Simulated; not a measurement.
**Scatterers in a linear La chain**

Wanted: T(E), conductance and thermopower of the chain with each of a few defects.

Method: DFT PBEsol, plane waves, PAW; relaxation of a chain's period, in the first sound run; inputs show where later runs differ.

### Step 1. The starting structure

The cell holds 1 atom: 1 La. Cell: a = 7.500 Å, b = 7.500 Å, c = 3.850 Å, α = 90.0°, β = 90.0°, γ = 90.0°. Vacuum lies along a and b. The structure's axis is c.

Coordinates:

```cif
data_structure
_symmetry_space_group_name_H-M 'P 1'
_symmetry_Int_Tables_number 1
_cell_length_a 7.5000
_cell_length_b 7.5000
_cell_length_c 3.8502
_cell_angle_alpha 90.000
_cell_angle_beta 90.000
_cell_angle_gamma 90.000
_cell_volume 216.57
loop_
_atom_site_label
_atom_site_type_symbol
_atom_site_fract_x
_atom_site_fract_y
_atom_site_fract_z
_atom_site_occupancy
La1 La 0.50000 0.50000 0.00000 1
```

### Step 2. Relaxing the period

Band widths follow the bond lengths, so the chain is relaxed first. The atoms and the third cell vector are free; the box across stays fixed as vacuum. Moments are seeded so that a magnetic state can form if it lies lower. A Fermi-Dirac smearing is set since the result may be a metal. The pressure printed is a third of the stress's trace over the whole box, vacuum included; only the stress along the axis is relaxed.

input.yaml reads:

```yaml
crystal:
  lattice:
    - [7.5, 0.0, 0.0]
    - [0.0, 7.5, 0.0]
    - [0.0, 0.0, 3.8502]
  atoms:
    - { symbol: La, position: [0.5, 0.5, 0.0], spin: 1.0 }
magnetization:
  spin_polarized: true
kpoints:
  mp_grid: { grid: [1, 1, 21] }
scf:
  occupations: { method: fermi_dirac, width: 0.05 }
hamiltonian:
  xc: pbesol
relax:
  cell: { fix: [a, b, alpha, beta, gamma] }
  max_steps: 60
```

Run with:

```sh
$ dft run input.yaml --threads 4 --pin off --max-ram 8192MiB --backend cpu --events-out ev --progress --plain --runs-dir out
```

Numbers of over 12 decimals in the logs are rounded to 6 here.

What it wrote:

```text
Engine: dft, aarch64-unknown-linux-gnu
Pseudopotentials: kind: paw
Pseudopotential: La, paw, valence charge 11, recommended cutoff 420 eV (normal), La.paw
Functional definition: PBEsol
  exchange = pbesol_x
  correlation = pbesol_c
Crystal: 1 atoms, lattice volume = 216.574 Å³
Basis set: ecut = 420 eV, 4229 PW (Γ), exchange–correlation on 108×108×54 points (8 copies of the dense FFT grid, shifted against one another)
Bands: 10, of which v1, the nominal top of the filled ones, is band 6 counted from 1 (5 counted from 0)
Symmetry: 16 space group operations
Space group: P4/mmm (ITA 123), of the structure as read, at distance tolerance 6.0e-5 Å
Magnetic group: BNS 123.339 (UNI 999), of the structure as read, at distance tolerance 6.0e-5 Å
k-points: 11 of 21
Non-local potential: La, projectors of the file, l = 0: 3, l = 1: 2, l = 2: 2, l = 3: 3
PAW form: soft (Blöchl's): semilocal exchange-correlation on the pseudo side does not see the compensation charge
PAW frozen core: La, regenerated for the run's functional, and the local potential with it (the file was generated under x = pbe(κ = 0.804, μ = 0.219515), c = pbe(β = 0.066725))
PAW one-centre angular grid: La, 590 points (default); XC on 64 Gauss nodes
Initial density: superposition of atomic densities (neutral atoms: chi_scale 0, normalization atom)
Starting moments: Σ|m| = 1 μB on 1 of 1 site
Initial wavefunctions: pseudopotential atomic-orbital guess
Functional: x = pbesol(κ = 0.804, μ = 0.123457), c = pbesol(β = 0.046)
SCF iter   1: F=—  HF=-6158.545535 eV  |F-HF|=—  |Δ(HF+E_count)|=         —  Δρ=2.39e-2 (↑2.39e-2 ↓5.38e-3)  dr2=3.51e0  dr2_m=2.41e-1  M=1.735 μB ∫|m|=1.735 μB  β_m=0.30  ethr=3.10e-3  ⟨swp⟩=4.4  Hψ=2574  notcnv=0
Mixer restart at iter 1: flushing history
automatic band count: the SCF goes on with 14 bands, as 10 were too few: the levels above may hold too much charge
preconditioner: auto → LDOS  [metal: Δε(μ)=0.017 eV  Ē_g=1.001 eV  σ=0.050 eV  W_gap=0.09  n_scr=10 (ndim 8)  ℏωp=4.4 eV  f_vac=0.356  D(μ)=10.55/eV (n_scr^D=86)]
spin=Collinear: LDOS preconditioning applied to the charge; magnetization (m = ρ↑ − ρ↓) channel mixes plain (no charge-response kernel on spin).
SCF iter   2: F=—  HF=-6158.356296 eV  |F-HF|=—  |Δ(HF+E_count)|=   1.89e-1  Δρ=1.29e-2 (↑1.29e-2 ↓4.59e-3)  dr2=1.66e0  dr2_m=4.73e-2  M=1.747 μB ∫|m|=1.747 μB  β_m=0.51  ethr=3.10e-3  ⟨swp⟩=1.8  Hψ=547  notcnv=0  defer=2
SCF iter   3: F=—  HF=-6158.231231 eV  |F-HF|=—  |Δ(HF+E_count)|=   1.25e-1  Δρ=4.31e-3 (↑2.55e-3 ↓4.31e-3)  dr2=1.79e-1  dr2_m=9.30e-3  M=1.835 μB ∫|m|=1.835 μB  β_m=0.65  ethr=3.10e-3  ⟨swp⟩=2.6  Hψ=690  notcnv=0
SCF iter   4: F=—  HF=-6158.248045 eV  |F-HF|=—  |Δ(HF+E_count)|=         —  Δρ=4.28e-3 (↑4.28e-3 ↓2.08e-3)  dr2=1.20e-2  dr2_m=1.90e-2  M=1.870 μB ∫|m|=1.870 μB  β_m=0.65  ethr=1.62e-3  ⟨swp⟩=2.2  Hψ=586  notcnv=0  defer=2
Mixer restart at iter 4: flushing history
SCF iter   5: F=—  HF=-6158.254589 eV  |F-HF|=—  |Δ(HF+E_count)|=   6.54e-3  Δρ=8.15e-4 (↑5.04e-4 ↓8.15e-4)  dr2=5.71e-3  dr2_m=2.97e-4  M=1.915 μB ∫|m|=1.915 μB  β_m=0.66  ethr=1.10e-4  ⟨swp⟩=2.6  Hψ=595  notcnv=0
SCF iter   6: F=—  HF=-6158.255427 eV  |F-HF|=—  |Δ(HF+E_count)|=   8.38e-4  Δρ=1.03e-3 (↑1.03e-3 ↓4.71e-4)  dr2=1.26e-3  dr2_m=1.01e-3  M=1.916 μB ∫|m|=1.916 μB  β_m=0.83  ethr=5.19e-5  ⟨swp⟩=2.0  Hψ=422  notcnv=0
SCF iter   7: F=—  HF=-6158.256522 eV  |F-HF|=—  |Δ(HF+E_count)|=   1.09e-3  Δρ=2.33e-4 (↑2.33e-4 ↓6.16e-5)  dr2=2.75e-4  dr2_m=2.64e-5  M=1.935 μB ∫|m|=1.935 μB  β_m=0.92  ethr=1.15e-5  ⟨swp⟩=2.5  Hψ=621  notcnv=0
SCF iter   8: F=—  HF=-6158.256616 eV  |F-HF|=—  |Δ(HF+E_count)|=   9.38e-5  Δρ=9.26e-5 (↑9.26e-5 ↓2.57e-5)  dr2=3.46e-5  dr2_m=3.72e-6  M=1.937 μB ∫|m|=1.937 μB  β_m=0.88  ethr=2.50e-6  ⟨swp⟩=1.8  Hψ=355  notcnv=0
SCF iter   9: F=—  HF=-6158.256634 eV  |F-HF|=—  |Δ(HF+E_count)|=   1.83e-5  Δρ=1.65e-5 (↑1.65e-5 ↓1.65e-5)  dr2=1.04e-6  dr2_m=4.30e-7  M=1.937 μB ∫|m|=1.937 μB  β_m=0.94  ethr=3.14e-7  ⟨swp⟩=2.8  Hψ=468  notcnv=0
SCF iter  10: F=—  HF=-6158.256640 eV  |F-HF|=—  |Δ(HF+E_count)|=   6.24e-6  Δρ=1.13e-5 (↑1.13e-5 ↓6.72e-6)  dr2=2.36e-7  dr2_m=1.20e-7  M=1.938 μB ∫|m|=1.938 μB  β_m=0.97  ethr=9.46e-9  ⟨swp⟩=2.2  Hψ=490  notcnv=0
SCF iter  11: F=—  HF=-6158.256641 eV  |F-HF|=—  |Δ(HF+E_count)|=   7.49e-7  Δρ=1.90e-6 (↑1.80e-6 ↓1.90e-6)  dr2=2.04e-8  dr2_m=5.27e-9  M=1.938 μB ∫|m|=1.938 μB  β_m=0.99  ethr=2.15e-9  ⟨swp⟩=2.2  Hψ=507  notcnv=0
SCF iter  12: F=—  HF=-6158.256641 eV  |F-HF|=—  |Δ(HF+E_count)|=   8.91e-8  Δρ=6.90e-7 (↑6.90e-7 ↓4.51e-7)  dr2=1.58e-9  dr2_m=4.32e-10  M=1.938 μB ∫|m|=1.938 μB  β_m=0.99  ethr=1.85e-10  ⟨swp⟩=2.3  Hψ=543  notcnv=0
SCF iter  13: F=-6158.256641 eV  HF=-6158.256641 eV  |F-HF|=3.91e-11  |Δ(HF+E_count)|=   5.63e-9  Δρ=2.22e-7 (↑2.22e-7 ↓5.81e-8)  dr2=1.92e-10  dr2_m=2.57e-11  M=1.938 μB ∫|m|=1.938 μB  ethr=1.44e-11  ⟨swp⟩=2.0  Hψ=916  notcnv=0
SCF 1 converged in 13 iterations: F = -6158.256641 eV  dr2 = 1.92e-10
  greatest PAW one-centre occupation: 0.973 electrons in one spin orbital (limit 2), on the La atom at site 0 (counted from 0), in its partial waves of l = 0
relax step   1: F+E_penalty+E_count = -6158.25664105 eV  Δ(F+E_penalty+E_count) = +0.000e0 eV  max|allowed force component| = 0.000e0 eV/Å  Δτ_max = 0.0000 Å  P = -1.241 GPa  Ω = 216.574 Å³  fix = [a, b, alpha, beta, gamma]  reactions: a -0.648, b -0.648 GPa  (13 SCF iters, dr2 threshold 1.00e-7 eV, accepted)
Crystal: 1 atoms, lattice volume = 208.591 Å³
Basis set: ecut = 420 eV, 4077 PW (Γ), exchange–correlation on 108×108×54 points (8 copies of the dense FFT grid, shifted against one another)
Bands: 14, of which v1, the nominal top of the filled ones, is band 6 counted from 1 (5 counted from 0)
Initial density: handed on by an earlier stage of this run
Starting moments: Σ|m| = 1 μB on 1 of 1 site; this step starts from the density that it was given
Initial wavefunctions: those handed on with the density
iter 1 solved again at ethr=1.06e-4 eV; its pass at ethr=3.10e-3 eV (dr2=1.17e-2 eV) is discarded
SCF iter   1: F=—  HF=-6158.371765 eV  |F-HF|=—  |Δ(HF+E_count)|=         —  Δρ=1.08e-3 (↑1.08e-3 ↓4.56e-4)  dr2=1.23e-2  dr2_m=3.86e-4  M=1.944 μB ∫|m|=1.944 μB  β_m=0.30  ethr=1.06e-4  ⟨swp⟩=1.4  Hψ=2497  notcnv=0
preconditioner: auto → LDOS  [metal: Δε(μ)=0.032 eV  Ē_g=1.276 eV  σ=0.050 eV  W_gap=0.16  n_scr=8 (ndim 8)  ℏωp=4.5 eV  f_vac=0.289  D(μ)=3.59/eV (n_scr^D=14)]
spin=Collinear: LDOS preconditioning applied to the charge; magnetization (m = ρ↑ − ρ↓) channel mixes plain (no charge-response kernel on spin).
[...]
SCF 3 converged in 10 iterations: F = -6158.504691 eV  dr2 = 7.37e-10
relax step   3: F+E_penalty+E_count = -6158.50469104 eV  Δ(F+E_penalty+E_count) = -1.320e-1 eV  max|allowed force component| = 0.000e0 eV/Å  Δτ_max = 0.0000 Å  P = -1.060 GPa  Ω = 198.033 Å³  energy of the carried Pulay correction = +4.058e-5 eV  fix = [a, b, alpha, beta, gamma]  reactions: a -0.693, b -0.693 GPa  (10 SCF iters, dr2 threshold 1.00e-7 eV, accepted)
[...]
relax step   4: F+E_penalty+E_count = -6158.69794754 eV  Δ(F+E_penalty+E_count) = -1.933e-1 eV  max|allowed force component| = 0.000e0 eV/Å  Δτ_max = 0.0000 Å  P = -1.334 GPa  Ω = 187.204 Å³  energy of the carried Pulay correction = +6.564e-5 eV  fix = [a, b, alpha, beta, gamma]  reactions: a -0.636, b -0.636 GPa  (15 SCF iters, dr2 threshold 1.00e-7 eV, accepted)
[...]
relax step   5: F+E_penalty+E_count = -6158.85867596 eV  Δ(F+E_penalty+E_count) = -1.607e-1 eV  max|allowed force component| = 0.000e0 eV/Å  Δτ_max = 0.0000 Å  P = -1.145 GPa  Ω = 176.646 Å³  energy of the carried Pulay correction = +9.115e-5 eV  fix = [a, b, alpha, beta, gamma]  reactions: a -0.679, b -0.679 GPa  (9 SCF iters, dr2 threshold 1.00e-7 eV, accepted)
[...]
relax step   6: F+E_penalty+E_count = -6158.94821968 eV  Δ(F+E_penalty+E_count) = -8.954e-2 eV  max|allowed force component| = 0.000e0 eV/Å  Δτ_max = 0.0000 Å  P = -0.612 GPa  Ω = 166.088 Å³  energy of the carried Pulay correction = +1.178e-4 eV  fix = [a, b, alpha, beta, gamma]  reactions: a -0.731, b -0.731 GPa  (10 SCF iters, dr2 threshold 1.00e-7 eV, accepted)
[...]
relax step   7: F+E_penalty+E_count = -6158.95010886 eV  Δ(F+E_penalty+E_count) = -1.889e-3 eV  max|allowed force component| = 0.000e0 eV/Å  Δτ_max = 0.0000 Å  P = -0.461 GPa  Ω = 163.762 Å³  energy of the carried Pulay correction = +1.239e-4 eV  fix = [a, b, alpha, beta, gamma]  reactions: a -0.741, b -0.741 GPa  (15 SCF iters, dr2 threshold 1.00e-7 eV, accepted)
[...]
relax step   8: F+E_penalty+E_count = -6158.95027505 eV  Δ(F+E_penalty+E_count) = -1.662e-4 eV  max|allowed force component| = 0.000e0 eV/Å  Δτ_max = 0.0000 Å  P = -0.489 GPa  Ω = 164.231 Å³  energy of the carried Pulay correction = +1.226e-4 eV  fix = [a, b, alpha, beta, gamma]  reactions: a -0.739, b -0.739 GPa  (9 SCF iters, dr2 threshold 2.53e-8 eV, accepted)
Basis set: ecut = 420 eV, 3225 PW (Γ), exchange–correlation on 108×108×40 points (8 copies of the dense FFT grid, shifted against one another)
Initial wavefunctions: pseudopotential atomic-orbital guess (no wavefunctions were taken with the density)
iter 1 solved again at ethr=5.40e-7 eV; its pass at ethr=3.10e-3 eV (dr2=5.94e-5 eV) is discarded
SCF iter   1: F=—  HF=-6158.950036 eV  |F-HF|=—  |Δ(HF+E_count)|=         —  Δρ=2.05e-5 (↑2.05e-5 ↓2.05e-5)  dr2=4.20e-7  dr2_m=2.69e-12  M=0.000 μB ∫|m|=0.000 μB  β_m=0.65  ethr=5.40e-7  ⟨swp⟩=3.1  Hψ=2392  notcnv=0
preconditioner: auto → LDOS  [metal: Δε(μ)=0.072 eV  Ē_g=1.867 eV  σ=0.050 eV  W_gap=0.33  n_scr=8 (ndim 8)  ℏωp=5.0 eV  f_vac=0.356  D(μ)=3.09/eV (n_scr^D=12)]
spin=Collinear: LDOS preconditioning applied to the charge; magnetization (m = ρ↑ − ρ↓) channel mixes plain (no charge-response kernel on spin).
SCF iter   2: F=—  HF=-6158.950038 eV  |F-HF|=—  |Δ(HF+E_count)|=   1.57e-6  Δρ=7.36e-6 (↑7.36e-6 ↓7.34e-6)  dr2=1.10e-7  dr2_m=1.99e-12  M=0.000 μB ∫|m|=0.000 μB  β_m=0.56  ethr=3.82e-9  ⟨swp⟩=2.4  Hψ=416  notcnv=0
SCF iter   3: F=—  HF=-6158.950038 eV  |F-HF|=—  |Δ(HF+E_count)|=   1.87e-7  Δρ=1.95e-6 (↑1.95e-6 ↓1.94e-6)  dr2=1.69e-8  dr2_m=1.67e-12  M=0.000 μB ∫|m|=0.000 μB  β_m=0.74  ethr=1.00e-9  ⟨swp⟩=1.3  Hψ=332  notcnv=0
SCF iter   4: F=—  HF=-6158.950038 eV  |F-HF|=—  |Δ(HF+E_count)|=   8.85e-9  Δρ=6.06e-7 (↑5.88e-7 ↓6.06e-7)  dr2=1.17e-9  dr2_m=1.35e-12  M=0.000 μB ∫|m|=0.000 μB  β_m=0.87  ethr=1.53e-10  ⟨swp⟩=3.0  Hψ=440  notcnv=0
SCF iter   5: F=—  HF=-6158.950038 eV  |F-HF|=—  |Δ(HF+E_count)|=   1.39e-9  Δρ=1.76e-7 (↑1.64e-7 ↓1.76e-7)  dr2=1.06e-10  dr2_m=1.01e-12  M=0.000 μB ∫|m|=0.000 μB  β_m=0.88  ethr=1.07e-11  ⟨swp⟩=2.1  Hψ=362  notcnv=0
SCF iter   6: F=—  HF=-6158.950038 eV  |F-HF|=—  |Δ(HF+E_count)|=   7.33e-9  Δρ=6.75e-8 (↑5.13e-8 ↓6.75e-8)  dr2=1.17e-11  dr2_m=8.49e-13  M=0.000 μB ∫|m|=0.000 μB  β_m=0.94  ethr=1.00e-12  ⟨swp⟩=2.5  Hψ=416  notcnv=0
SCF iter   7: F=-6158.950038 eV  HF=-6158.950038 eV  |F-HF|=2.73e-12  |Δ(HF+E_count)|=  6.37e-12  Δρ=1.99e-8 (↑1.83e-8 ↓1.99e-8)  dr2=2.96e-13  dr2_m=3.89e-13  M=0.000 μB ∫|m|=0.000 μB  ethr=1.00e-12  ⟨swp⟩=4.0  Hψ=1068  notcnv=0
the starting moments were not kept: the SCF closed with an absolute magnetisation of 2.0e-5 μB, where they sum to 1 μB in size (1 site). That is at most 0.1 of that sum.
SCF 9 converged in 7 iterations: F = -6158.950038 eV  dr2 = 2.96e-13
relax step   9: F+E_penalty+E_count = -6158.95003778 eV  Δ(F+E_penalty+E_count) = +2.373e-4 eV  max|allowed force component| = 0.000e0 eV/Å  Δτ_max = 0.0000 Å  P = -0.488 GPa  Ω = 164.231 Å³  fix = [a, b, alpha, beta, gamma]  reactions: a -0.739, b -0.739 GPa  stress off target by 1.40e-2 GPa on what of the cell is left free  SCF on the basis re-selected at this cell (its energy is not comparable with the rows above)  (7 SCF iters)
basis re-selected at this cell: Δ(F+E_penalty+E_count) = +2.373e-4 eV, ΔP = +0.001 GPa vs the last step (what re-selecting the basis moved, of the pressure what is left beyond the Pulay correction that the steps carried, after the strain that the cell walked since its last selection, with what the two solves' SCF thresholds leave and, on support functions, any second-order correction that the steps lacked; it is no measure of the basis error at this ecutwfc). The dense FFT grid was sized anew with the basis: this SCF ran on 54×54×20 points, the steps before it on 54×54×27, so part of this shift can come from that change (see relax.cell in the input reference). [rest of the remark cut]
SCF converged after 7 iterations
Magnetization: 0.0000 μB (5.5000 up, 5.5000 down)
Absolute magnetization: 0.0000 μB (∫|ρ↑−ρ↓|, with the PAW one-centre terms)
Spin contamination: 0.0000 ħ² per cell (⟨S²⟩ above its minimum at these occupations)
Per-site moments (μB) at R_I (Å): [(1.0185957460720147e-5, 1.204359)]
Free energy (F): -6158.950038 eV
Harris-Foulkes:  -6158.950038 eV  (|F-HF|=2.73e-12)
Internal energy: -6158.926692 eV  (E = F + TS)
E sigma→0 (E₀):  -6158.938365 eV
Entropy (-TS):   -0.023346 eV (-23.346 meV/atom)
Fermi energy:    0.085338 eV
--- Per-component energies (eV) ---
  E_band       = -169.106238
  E_kinetic    = 194.024738
  E_local      = -1142.697525  (includes V_loc(G=0)·N_el)
  E_nonlocal   = 97.093266
  E_hartree    = 445.917874
  E_xc         = -136.467221
  E_vxc        = -144.795366  (∫ρ·V_xc dr)
  E_paw        = -5328.712183  (= ΣΔE_a)
  E_vpaw       = -64.567094  (= ΣTr[D̂ρ^β])
  E_aug_tail   = -0.000000  (compensation charges beyond the density's cutoff)
  E_ewald      = -288.255151
  E_core_change = 0.169509  (= ΣΔE_core)
  E_smearing   = -0.023346  (= −TS)
  E_closure    = -0.000000  (closes the sum)
  Σ components = -6158.950038   (vs F -6158.950038, Δ=0.00e0)
--- Forces (eV/Å), atoms counted from 1 ---
  atom   1  La    -0.00000000    -0.00000000     0.00000000
  max |Σ_I F_I| component: 1.58e-30 eV/Å
--- Stress (GPa, compression-positive) ---
       -0.738781       0.000000       0.000000
        0.000000      -0.738781       0.000000
        0.000000       0.000000       0.014006
  P = ⅓ Tr σ = -0.4879 GPa (-4.879 kbar)
--- Relaxed structure (8 steps of the walk, 8 accepted, 1 SCFs on fresh bases) ---
  F+E_penalty+E_count = -6158.95003778 eV   max|allowed force component| = 0.000e0 eV/Å   (the final SCF, on the basis selected at the relaxed cell)
  cell:  # Å, volume = 164.2307 Å³
    - [7.5, 0.0, 0.0]
    - [0.0, 7.5, 0.0]
    - [0.0, 0.0, 2.919657]
  atoms:
    - { symbol: La, position: [0.5, 0.5, 0.0] }
```

Wall time 17 s (4 threads of Arm Neoverse V2, shared host); peak memory 0.48 GiB.

Relaxation path:

```
step  energy less that of the first step (eV)  largest force component (eV/Å)  pressure (GPa)  volume (Å³)
   1                                   0.0000                          0.0000           -1.24       216.57
   2                                  -0.1161                          0.0000           -1.18       208.59
   3                                  -0.2481                          0.0000           -1.06       198.03
   4                                  -0.4413                          0.0000           -1.33       187.20
   5                                  -0.6020                          0.0000           -1.14       176.65
   6                                  -0.6916                          0.0000           -0.61       166.09
   7                                  -0.6935                          0.0000           -0.46       163.76
   8                                  -0.6936                          0.0000           -0.49       164.23
  9*                                  -0.6934                          0.0000           -0.49       164.23
```

Relaxation steps marked * repeat the geometry before them on a plane-wave basis chosen anew for their cell, so energy and pressure can jump there.

| cell as run | before | after | change |
| --- | --- | --- | --- |
| c (Å) | 3.850 | 2.920 | -24.2 % |

Final coordinates:

```
La
1.0
     7.50000    0.00000    0.00000
     0.00000    7.50000    0.00000
     0.00000    0.00000    2.91966
La
1
Direct
  0.50000 0.50000 0.00000
```

Numbers from this step:

- energy at zero smearing: -6158.9384 eV
- cell length along the wire: 2.920 Å

The cell's length comes to 2.920 Å with no moment. That is -24 % against the start, more than a small adjustment.

The cell shrank by 24.2 % in its periodic edges.

(Continued in part 2 of 6.)

[Logs are printed without paths, hosts, clocks, repeated set-up lines and the standing remarks that a program may print on its own settings, such as how far it seeks lower states.]

[Hosts, paths, dates, database ids (printed as entryN), source tags and the programs' standing remarks are cut or masked in the printed files.]
